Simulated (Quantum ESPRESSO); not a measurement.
# Calculated records

```
Angle-resolved view of the (110) face of bcc Mo (8-atom slab)
1.0
     3.14700    0.00000    0.00000
     1.57350    2.22527    0.00000
     0.00000    0.00000   29.57686
Mo
8
Direct
  0.00000 0.00000 0.75949
  0.50000 0.00000 0.68878
  0.00000 0.00000 0.61332
  0.50000 0.00000 0.53762
  0.00000 0.00000 0.46238
  0.50000 0.00000 0.38668
  0.00000 0.00000 0.31122
  0.50000 0.00000 0.24051
# method: DFT, PBEsol, plane waves, ultrasoft GBRV pseudopotentials, scalar-relativistic
# program: Quantum ESPRESSO 7.5
# settings of one run: cutoff 544.2 eV, 16×16×1 k-mesh, fd occupations, smearing width 0.05 eV, gbrv-pbesol-1.5, 65 bands, photon energies (21.2, 150, 1486.7, 2984.3, 9251.7) eV, gaussian fwhm 0.6 eV, lorentzian fwhm at zero 0.1 eV, sample temperature 20 K, light unpolarised, analyser angle 90 deg from the beam (unpolarised) or the polarisation (linear), emission gaussian fwhm 0.2 eV, emission angle 60 deg from the normal, DOS method Gaussian
# work function: 4.67 eV
# states held at the top: -1.24 eV at Γ (47 % on each face); -1.26 eV at Γ (46 % on each face)
# Mo 4d centre of the filled part above −10 eV, from the plotted curve, middle: -2.85 eV
# Mo 4d centre of the filled part above −10 eV, from the plotted curve, layer 3: -2.86 eV
# Mo 4d centre of the filled part above −10 eV, from the plotted curve, layer 1: -2.40 eV
```

Measured cost of this study's runs, whether or not they are used above (PBEsol, Mo, 8 atoms, cutoff 544.2 eV), on shared hosts:

| program | run | k-mesh | hardware | wall time |
| --- | --- | --- | --- | --- |
| Quantum ESPRESSO's pw.x | SCF | 16×16×1 | 4 MPI ranks of Arm Neoverse V2 | 5.3 min |
| Quantum ESPRESSO's pp.x and average.x | post-processing | 16×16×1 | 1 thread of Arm Neoverse V2 | 1.6 s |
| Quantum ESPRESSO's projwfc.x | projections | 16×16×1 | 4 MPI ranks of Arm Neoverse V2 | 5.3 s |
| Quantum ESPRESSO's pw.x | bands at fixed density | – | 4 MPI ranks of Arm Neoverse V2 | 81 s |

Each time is that of one step. Some steps read the files of earlier runs, which need not all be listed here.

[Logs are printed without paths, hosts, clocks, repeated set-up lines and the standing remarks that a program may print on its own settings, such as how far it seeks lower states.]

[Hosts, paths, dates, database ids (printed as entryN), source tags and the programs' standing remarks are cut or masked in the printed files.]

[Maps of the electrostatic potential energy from the unnamed code leave out the sawtooth potential of an applied field or a dipole correction, so their vacuum need not be flat; work functions include it.]
